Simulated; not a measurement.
# Minibands of ZrS2/SnSe2 superlattices, part 2 of 4

Wanted: band edges and complex bands along the stacking of ZrS2/SnSe2. The crystals are ZrS2 1T layers and SnSe2 1T layers, on a common net of side 3.67 Å (+0.0 % and -4.4 % against typed lattice constants near PBE's). Layer spacings come from each crystal relaxed along the normal on that net, and the joins take the mean spacing. The stacks are then relaxed. The first steps treat the bulk crystals alone. r2SCAN has lattice constants of its own, so the true strain differs.

r2SCAN+D3(BJ) DFT, plane waves, PAW files (the session's first sound run).

So far, gap on path (eV): step 3 (the bulk crystal and its band edges, strain 0, crystal ZrS2 …) 1.17.

### Step 4. Relaxing along the normal, strain -0.0443, crystal SnSe2 1T layers

This step: r2SCAN+D3(BJ) DFT, plane waves, PAW files.

System of this step: SnSe2. The structure is trigonal, space group P-3m1 (No. 164). Conventional cell: a = 3.670 Å, b = 3.670 Å, c = 6.140 Å, α = 90.00°, β = 90.00°, γ = 120.00°. Nearest to Se lie 3 Sn at 2.65 Å. Nearest to Sn lie 6 Se at 2.65 Å. Farther neighbours and most contacts between anions are not listed.

The crystal is held to the common net and relaxed along the normal.

File input.yaml:

```yaml
crystal:
  lattice:
    - [3.67, 0.0, 0.0]
    - [-1.835, 3.1783132319, 0.0]
    - [0.0, 0.0, 6.14]
  atoms:
    - { symbol: Se, position: [0.3333333333, 0.6666666667, 0.0] }
    - { symbol: Sn, position: [0.0, 0.0, 0.2589576547] }
    - { symbol: Se, position: [0.6666666667, 0.3333333333, 0.5179153094] }
kpoints:
  mp_grid: { grid: [8, 8, 4] }
scf:
  occupations: { method: fixed }
  max_iter: 120
hamiltonian:
  xc: r2scan
  dispersion: d3bj
output: {}
relax:
  f_tol: 0.01
  max_steps: 40
  cell: { fix: [a, b, angles] }
```

On the command line:

```bash
dft run input.yaml --threads 4 --pin off --max-ram 10240MiB --backend cpu --events-out ev --progress --plain --runs-dir out
```

Numbers of over 12 decimals in the logs are rounded to 6 here.

What it wrote:

```text
[...]
Crystal: 3 atoms, lattice volume = 71.619 Å³
Basis set: ecut = 500 eV, 1811 PW (Γ), exchange–correlation on 108×108×180 points (64 copies of the dense FFT grid, shifted against one another)
Bands: 28, of which v1, the nominal top of the filled ones, is band 23 counted from 1 (22 counted from 0)
Symmetry: 12 space group operations
[...]
k-points: 35 of 256
[...]
SCF iter   1: F=—  HF=-16996.486873 eV  |F-HF|=—  |Δ(HF+E_count)|=         —  Δρ=6.68e-3  dr2=4.59e-2  dr2_τ=9.75e-3  ethr=1.77e-3  ⟨swp⟩=5.0  Hψ=3573  notcnv=0  defer=103
[...]
SCF iter   6: F=-16996.512888 eV  HF=-16996.512888 eV  |F-HF|=1.91e-8  |Δ(HF+E_count)|=   1.61e-6  Δρ=8.10e-6  dr2=4.18e-8  dr2_τ=9.59e-10  ethr=2.17e-10  ⟨swp⟩=3.5  Hψ=3807  notcnv=0
SCF 1 converged in 6 iterations: F = -16996.512888 eV  dr2 = 4.18e-8
[...]
relax step   1: F+E_penalty+E_count = -16996.51288783 eV  Δ(F+E_penalty+E_count) = +0.000e0 eV  max|allowed force component| = 3.091e-1 eV/Å  Δτ_max = 0.0000 Å  P = +6.635 GPa  Ω = 71.619 Å³  fix = [a, b, alpha, beta, gamma]  reactions: a +8.053, b +8.053 GPa  (6 SCF iters, dr2 threshold 1.00e-7 eV, accepted)
Crystal: 3 atoms, lattice volume = 74.609 Å³
Basis set: ecut = 500 eV, 1919 PW (Γ), exchange–correlation on 108×108×180 points (64 copies of the dense FFT grid, shifted against one another)
[...]
SCF iter   7: F=-16996.504949 eV  HF=-16996.504949 eV  |F-HF|=7.16e-9  |Δ(HF+E_count)|=   1.52e-7  Δρ=8.82e-6  dr2=8.10e-8  dr2_τ=1.11e-9  ethr=6.52e-10  ⟨swp⟩=4.9  Hψ=3570  notcnv=0
SCF 2 converged in 7 iterations: F = -16996.504949 eV  dr2 = 8.10e-8
relax step   2: F+E_penalty+E_count = -16996.50494906 eV  Δ(F+E_penalty+E_count) = +7.939e-3 eV  max|allowed force component| = 6.065e-1 eV/Å  Δτ_max = 0.0185 Å  P = +2.155 GPa  Ω = 74.609 Å³  energy of the carried Pulay correction = -1.367e-4 eV  fix = [a, b, alpha, beta, gamma]  (7 SCF iters, dr2 threshold 3.00e-7 eV, rejected (line search))
Crystal: 3 atoms, lattice volume = 73.076 Å³
Basis set: ecut = 500 eV, 1859 PW (Γ), exchange–correlation on 108×108×180 points (64 copies of the dense FFT grid, shifted against one another)
[...]
SCF iter  10: F=-16996.533054 eV  HF=-16996.533054 eV  |F-HF|=7.28e-12  |Δ(HF+E_count)|=  4.37e-11  Δρ=3.35e-8  dr2=6.25e-13  dr2_τ=3.01e-14  ethr=1.00e-12  ⟨swp⟩=6.0  Hψ=3935  notcnv=0
SCF 3 converged in 10 iterations: F = -16996.533054 eV  dr2 = 6.25e-13
relax step   3: F+E_penalty+E_count = -16996.53305412 eV  Δ(F+E_penalty+E_count) = -2.017e-2 eV  max|allowed force component| = 2.087e-3 eV/Å  Δτ_max = 0.0034 Å  P = +4.867 GPa  Ω = 73.076 Å³  energy of the carried Pulay correction = -6.730e-5 eV  fix = [a, b, alpha, beta, gamma]  reactions: a +6.837, b +6.837 GPa  (10 SCF iters, accepted)
[...]
relax step   4: F+E_penalty+E_count = -16996.53747657 eV  Δ(F+E_penalty+E_count) = -4.422e-3 eV  max|allowed force component| = 4.338e-2 eV/Å  Δτ_max = 0.0345 Å  P = +4.447 GPa  Ω = 74.727 Å³  energy of the carried Pulay correction = -1.420e-4 eV  fix = [a, b, alpha, beta, gamma]  reactions: a +6.516, b +6.516 GPa  (6 SCF iters, dr2 threshold 3.00e-7 eV, accepted)
[...]
relax step   5: F+E_penalty+E_count = -16996.53763669 eV  Δ(F+E_penalty+E_count) = -1.601e-4 eV  max|allowed force component| = 4.256e-3 eV/Å  Δτ_max = 0.0024 Å  P = +4.252 GPa  Ω = 74.799 Å³  energy of the carried Pulay correction = -1.452e-4 eV  fix = [a, b, alpha, beta, gamma]  reactions: a +6.390, b +6.390 GPa  (4 SCF iters, dr2 threshold 2.40e-7 eV, accepted)
Basis set: ecut = 500 eV, 1931 PW (Γ), exchange–correlation on 108×108×192 points (64 copies of the dense FFT grid, shifted against one another)
[...]
SCF iter   6: F=-16996.537841 eV  HF=-16996.537841 eV  |F-HF|=6.91e-11  |Δ(HF+E_count)|=  4.66e-10  Δρ=1.24e-7  dr2=7.74e-12  dr2_τ=1.66e-12  ethr=1.00e-12  ⟨swp⟩=6.1  Hψ=4130  notcnv=0
SCF 6 converged in 6 iterations: F = -16996.537841 eV  dr2 = 7.74e-12
relax step   6: F+E_penalty+E_count = -16996.53784051 eV  Δ(F+E_penalty+E_count) = -2.038e-4 eV  max|allowed force component| = 4.428e-3 eV/Å  Δτ_max = 0.0000 Å  P = +4.255 GPa  Ω = 74.799 Å³  fix = [a, b, alpha, beta, gamma]  reactions: a +6.391, b +6.391 GPa  stress off target by 1.55e-2 GPa on what of the cell is left free  SCF on the basis re-selected at this cell (its energy is not comparable with the rows above)  (6 SCF iters)
[...]
SCF converged after 6 iterations
Free energy (F): -16996.537841 eV
[...]
Internal energy: -16996.537841 eV  (E = F + TS)
E sigma→0 (E₀):  -16996.537841 eV
Fermi energy:    8.477530 eV
[...]
--- Forces (eV/Å), atoms counted from 1 ---
  atom   1  Se    -0.00000000     0.00000000     0.00442788
  atom   2  Sn    -0.00000000    -0.00000000     0.00000000
  atom   3  Se     0.00000000    -0.00000000    -0.00442788
  max |Σ_I F_I| component: 4.63e-18 eV/Å
--- Stress (GPa, compression-positive) ---
        6.390867      -0.000000      -0.000000
       -0.000000       6.390867      -0.000000
       -0.000000       0.000000      -0.015491
  P = ⅓ Tr σ = 4.2554 GPa (42.554 kbar)
--- Relaxed structure (5 steps of the walk, 4 accepted, 1 SCFs on fresh bases) ---
[...]
cell:  # Å, volume = 74.7985 Å³
    - [3.670000, 0, 0]
    - [-1.835000, 3.178313, 0]
    - [0, 0, 6.412543]
  atoms:
    - { symbol: Se, position: [0.333333, 0.666667, 0.00578433] }
    - { symbol: Sn, position: [0, 0, 0.2589576547] }
    - { symbol: Se, position: [0.666667, 0.333333, 0.512131] }
```

Wall time 8.5 s (4 threads of Intel Xeon Platinum 8488C (Sapphire Rapids), shared host); peak memory 0.66 GiB.

The steps of the relaxation:

```csv
step,energy less that of the first step (eV),largest force component (eV/Å),pressure (GPa),volume (Å³)
1,0.0000,0.3091,6.63,71.62
2,0.0079,0.6065,2.16,74.61
3,-0.0202,0.0021,4.87,73.08
4,-0.0246,0.0434,4.45,74.73
5,-0.0247,0.0043,4.25,74.80
6*,-0.0250,0.0044,4.26,74.80
```

Relaxation steps marked * repeat the geometry before them on a plane-wave basis chosen anew for their cell, so energy and pressure can jump there. Relaxation step 2 was tried and not accepted.

The run keeps the 12 symmetry operations that it works with, so distortions that break them were not tested.

```csv
"conventional cell, symmetrised",before,after,change
a (Å),3.670,3.670,+0.0 %
b (Å),3.670,3.670,+0.0 %
c (Å),6.140,6.413,+4.4 %
volume (Å³/atom),23.87,24.93,+4.4 %
```

The atoms that moved most (Å, as changes of fractional coordinates times the final cell):

```csv
atom,dx,dy,dz,length
Se3,0.000,0.000,-0.037,0.037
Se1,0.000,0.000,0.037,0.037
```

The relaxed structure:

```xyz
3
Lattice="3.6700 0.0000 0.0000 -1.8350 3.1783 0.0000 0.0000 0.0000 6.4125" Properties=species:S:1:pos:R:3 pbc="T T T"
Se    0.0000    2.1189    0.0371
Sn    0.0000    0.0000    1.6606
Se    1.8350    1.0594    3.2841
```

Numbers from this step:

```yaml
free_energy: -16996.5378 eV
fermi_energy: 8.478 eV
pressure: 4.255 GPa
```

The relaxation ends with a largest force component of 0.0044 eV/Å.

### Step 5. The bulk crystal and its band edges, strain -0.0443, crystal SnSe2 1T layers

This step: r2SCAN DFT, plane waves, PAW files.

The band edges of the next crystal.

File input.yaml:

```yaml
crystal:
  lattice:
    - [3.67, 0.0, 0.0]
    - [-1.835, 3.1783132319, 0.0]
    - [0.0, 0.0, 6.4125428947]
  atoms:
    - { symbol: Se, position: [0.3333333333, 0.6666666667, 0.0057843288] }
    - { symbol: Sn, position: [0.0, 0.0, 0.2589576547] }
    - { symbol: Se, position: [0.6666666667, 0.3333333333, 0.5121309806] }
kpoints:
  mp_grid: { grid: [8, 8, 4] }
  band_path: { path: [VBM, CBM], npoints: 24 }
scf:
  occupations: { method: fixed }
  max_iter: 120
hamiltonian:
  xc: r2scan
output:
  eigenvalues: true
checkpoint:
  write: SnSe2.run
  compress: false
  write_wavefunctions: false
```

What it wrote:

```text
[...]
Crystal: 3 atoms, lattice volume = 74.799 Å³
Basis set: ecut = 500 eV, 1931 PW (Γ), exchange–correlation on 108×108×192 points (64 copies of the dense FFT grid, shifted against one another)
Bands: 28, of which v1, the nominal top of the filled ones, is band 23 counted from 1 (22 counted from 0)
Symmetry: 12 space group operations
[...]
k-points: 35 of 256
[...]
SCF iter   1: F=—  HF=-16995.990250 eV  |F-HF|=—  |Δ(HF+E_count)|=         —  Δρ=6.52e-3  dr2=4.94e-2  dr2_τ=8.69e-3  ethr=1.77e-3  ⟨swp⟩=5.0  Hψ=3573  notcnv=0  defer=103
[...]
SCF iter   6: F=-16996.012967 eV  HF=-16996.012967 eV  |F-HF|=1.73e-8  |Δ(HF+E_count)|=   1.53e-6  Δρ=8.60e-6  dr2=5.83e-8  dr2_τ=1.12e-9  ethr=2.17e-10  ⟨swp⟩=7.6  Hψ=4484  notcnv=0
SCF 1 converged in 6 iterations: F = -16996.012967 eV  dr2 = 5.83e-8
[...]
SCF converged after 6 iterations
Free energy (F): -16996.012967 eV
[...]
Internal energy: -16996.012967 eV  (E = F + TS)
E sigma→0 (E₀):  -16996.012967 eV
Fermi energy:    8.477412 eV
[...]
--- Band table (eV; the first three rows and the last of 35) ---
  k-point 0: bands = [... 19 lower, 7.9893, 7.9893, 8.2976, 8.2976, 10.2678, 12.4279, 13.7632, 13.7632, ... 1 higher]
  k-point 1: bands = [... 19 lower, 7.9384, 7.9384, 8.3698, 8.3698, 11.1212, 12.4261, 13.6576, 13.6576, ... 1 higher]
  k-point 2: bands = [... 19 lower, 7.9006, 7.9006, 8.4294, 8.4294, 11.7708, 12.3786, 13.5567, 13.5567, ... 1 higher]
  k-point 34: bands = [... 19 lower, 4.1377, 4.7161, 7.4390, 7.5930, 10.6771, 13.0162, 13.1386, 14.8453, ... 1 higher]
```

Elapsed: 5.7 s, on 4 threads; peak memory 0.61 GiB; 20 s of CPU time.

Numbers from this step:

- free energy: -16996.0130 eV
- Fermi energy: 8.477 eV
- gap on the k-mesh: 0.7143 eV
- gap on path: 0.6848 eV, by band count; negative where bands overlap
- edge places on path: 0, 0.8785 1/A along the path

Electronic bands along the path, in eV, zero at the Fermi level (highest filled level under fixed occupations); v1 is the highest filled band, c1 the lowest empty one:

```csv
point,v4,v3,v2,v1,c1,c2,c3,c4
VBM,-1.43,-1.00,-0.60,0.01,2.90,4.41,5.23,5.41
halfway,-2.77,-1.76,-1.70,-0.46,1.87,5.23,5.97,6.60
CBM,-2.69,-2.45,-1.25,-0.72,0.70,4.37,4.96,5.83
```

The searched edges give 0.685 eV, under the 0.714 eV of the mesh, which misses an edge.

### Step 6. Relaxing the interfaces, stack ZrS2 3 / SnSe2 12, atomic layers of each crystal 3×12

This step: r2SCAN+D3(BJ) DFT, plane waves, PAW files.

System of this step: ZrS2 (3) / SnSe2 (12). The cell holds 15 atoms: 2 S, 1 Zr, 8 Se and 4 Sn. Cell: a = 3.670 Å, b = 3.670 Å, c = 31.494 Å, α = 90.0°, β = 90.0°, γ = 120.0°. Regions: 0: ZrS2, 3 atoms (2 S and 1 Zr); 1: SnSe2, 12 atoms (8 Se and 4 Sn). The structure's axis is c.

The stack is relaxed at a fixed cell, since the spacings at the joins were only estimated. The total length stays as laid.

File input.yaml:

```yaml
crystal:
  lattice:
    - [3.67, 0.0, 0.0]
    - [-1.835, 3.1783132319, 0.0]
    - [0.0, 0.0, 31.4935040467]
  atoms:
    - { symbol: S, position: [0.3333333333, 0.6666666667, 0.0] }
    - { symbol: Zr, position: [0.0, 0.0, 0.0457590781] }
    - { symbol: S, position: [0.6666666667, 0.3333333333, 0.0915181562] }
    - { symbol: Se, position: [0.3333333333, 0.6666666667, 0.1887870772] }
    - { symbol: Sn, position: [0.0, 0.0, 0.2403369082] }
    - { symbol: Se, position: [0.6666666667, 0.3333333333, 0.2918867393] }
    - { symbol: Se, position: [0.3333333333, 0.6666666667, 0.3924018571] }
    - { symbol: Sn, position: [0.0, 0.0, 0.4439516881] }
    - { symbol: Se, position: [0.6666666667, 0.3333333333, 0.4955015192] }
    - { symbol: Se, position: [0.3333333333, 0.6666666667, 0.596016637] }
    - { symbol: Sn, position: [0.0, 0.0, 0.647566468] }
    - { symbol: Se, position: [0.6666666667, 0.3333333333, 0.6991162991] }
    - { symbol: Se, position: [0.3333333333, 0.6666666667, 0.7996314169] }
    - { symbol: Sn, position: [0.0, 0.0, 0.8511812479] }
    - { symbol: Se, position: [0.6666666667, 0.3333333333, 0.902731079] }
kpoints:
  mp_grid: { grid: [8, 8, 2] }
scf:
  occupations: { method: fixed }
  max_iter: 120
hamiltonian:
  xc: r2scan
  dispersion: d3bj
output:
  eigenvalues: false
  forces: true
relax:
  f_tol: 0.02
  max_steps: 40
```

What it wrote:

```text
[...]
settings of this run that can trade accuracy for cost: output.eigenvalues: false. Do not mix this run's numbers with those of runs without the same settings; the input reference describes each key
[...]
Crystal: 15 atoms, lattice volume = 367.353 Å³
Basis set: ecut = 500 eV, 9391 PW (Γ), exchange–correlation on 108×108×960 points (64 copies of the dense FFT grid, shifted against one another)
Bands: 125, of which v1, the nominal top of the filled ones, is band 104 counted from 1 (103 counted from 0)
Symmetry: 12 space group operations
[...]
k-points: 20 of 128
[...]
SCF iter   1: F=—  HF=-73998.595132 eV  |F-HF|=—  |Δ(HF+E_count)|=         —  Δρ=6.81e-3  dr2=3.88e-1  dr2_τ=6.96e-2  ethr=1.77e-3  ⟨swp⟩=5.0  Hψ=7428  notcnv=0  defer=359
[...]
SCF iter   8: F=-73998.684866 eV  HF=-73998.684866 eV  |F-HF|=4.56e-7  |Δ(HF+E_count)|=   1.50e-6  Δρ=1.41e-5  dr2=7.44e-7  dr2_τ=3.03e-8  ethr=4.81e-9  ⟨swp⟩=2.9  Hψ=7324  notcnv=0
SCF 1 converged in 8 iterations: F = -73998.684866 eV  dr2 = 7.44e-7
[...]
relax step   1: F+E_penalty+E_count = -73998.68486601 eV  Δ(F+E_penalty+E_count) = +0.000e0 eV  max|allowed force component| = 1.877e-2 eV/Å  Δτ_max = 0.0000 Å  (8 SCF iters, dr2 threshold 1.00e-5 eV, accepted)
[...]
SCF iter   4: F=-73998.684866 eV  HF=-73998.684866 eV  |F-HF|=5.36e-9  |Δ(HF+E_count)|=   1.38e-8  Δρ=8.66e-7  dr2=8.59e-9  dr2_τ=2.89e-10  ethr=4.81e-11  ⟨swp⟩=3.7  Hψ=6908  notcnv=0
SCF 2 converged in 4 iterations: F = -73998.684866 eV  dr2 = 8.59e-9
relax step   2: F+E_penalty+E_count = -73998.68486619 eV  Δ(F+E_penalty+E_count) = -1.805e-7 eV  max|allowed force component| = 1.889e-2 eV/Å  Δτ_max = 0.0000 Å  (4 SCF iters, accepted)
[...]
SCF iter   2: F=-73998.684866 eV  HF=-73998.684866 eV  |F-HF|=8.73e-11  |Δ(HF+E_count)|=    0.00e0  Δρ=4.70e-7  dr2=1.74e-9  dr2_τ=5.82e-11  ethr=4.13e-12  ⟨swp⟩=3.2  Hψ=6638  notcnv=0
SCF 3 converged in 2 iterations: F = -73998.684866 eV  dr2 = 1.74e-9
SCF converged after 2 iterations
Free energy (F): -73998.684866 eV
[...]
Internal energy: -73998.684866 eV  (E = F + TS)
E sigma→0 (E₀):  -73998.684866 eV
Fermi energy:    8.306201 eV
[...]
--- Forces (eV/Å), atoms counted from 1 ---
  atom   1  S     -0.00000000     0.00000000    -0.01592666
  atom   2  Zr    -0.00000000     0.00000000     0.00000000
  atom   3  S     -0.00000000    -0.00000000     0.01592666
  atom   4  Se     0.00000000    -0.00000000     0.01889623
  atom   5  Sn    -0.00000000    -0.00000000    -0.01598068
  atom   6  Se     0.00000000     0.00000000    -0.00524777
  atom   7  Se     0.00000000    -0.00000000     0.00439174
  atom   8  Sn     0.00000000     0.00000000     0.00003666
  atom   9  Se     0.00000000     0.00000000    -0.00531412
  atom  10  Se    -0.00000000    -0.00000000     0.00531412
  atom  11  Sn     0.00000000    -0.00000000    -0.00003666
  atom  12  Se     0.00000000     0.00000000    -0.00439174
  atom  13  Se     0.00000000    -0.00000000     0.00524777
  atom  14  Sn     0.00000000     0.00000000     0.01598068
  atom  15  Se    -0.00000000     0.00000000    -0.01889623
  max |Σ_I F_I| component: 3.47e-18 eV/Å
--- Relaxed structure (2 steps of the walk, 2 accepted, 0 SCFs on fresh bases) ---
  F+E_penalty+E_count = -73998.68486619 eV   max|allowed force component| = 1.889e-2 eV/Å
  atoms:
    - { symbol: S, position: [0.333333, 0.666667, -1.3333315932821204e-11] }
    - { symbol: Zr, position: [0.0, 0.0, 0.045759] }
    - { symbol: S, position: [0.666667, 0.333333, 0.091518] }
    - { symbol: Se, position: [0.333333, 0.666667, 0.188787] }
    - { symbol: Sn, position: [0.0, 0.0, 0.240337] }
    - { symbol: Se, position: [0.666667, 0.333333, 0.291887] }
    - { symbol: Se, position: [0.333333, 0.666667, 0.392402] }
    - { symbol: Sn, position: [0.0, 0.0, 0.443952] }
    - { symbol: Se, position: [0.666667, 0.333333, 0.495502] }
    - { symbol: Se, position: [0.333333, 0.666667, 0.596017] }
    - { symbol: Sn, position: [0.0, 0.0, 0.647566] }
    - { symbol: Se, position: [0.666667, 0.333333, 0.699116] }
    - { symbol: Se, position: [0.333333, 0.666667, 0.799631] }
    - { symbol: Sn, position: [0.0, 0.0, 0.851181] }
    - { symbol: Se, position: [0.666667, 0.333333, 0.902731] }
[...]
```

Wall time 28 s (4 threads); peak memory 2.7 GiB.

Hardly anything moved in the relaxation; the energy changed by under 0.2 meV an atom.

Numbers from this step:

```yaml
free_energy: -73998.6849 eV
fermi_energy: 8.306 eV
```

The largest force component on a free atom ends at 0.019 eV/Å.

(Continued in part 3 of 4.)

[Logs are printed without paths, hosts, clocks, repeated set-up lines and the standing remarks that a program may print on its own settings, such as how far it seeks lower states.]

[Hosts, paths, dates, database ids (printed as entryN), source tags and the programs' standing remarks are cut or masked in the printed files.]
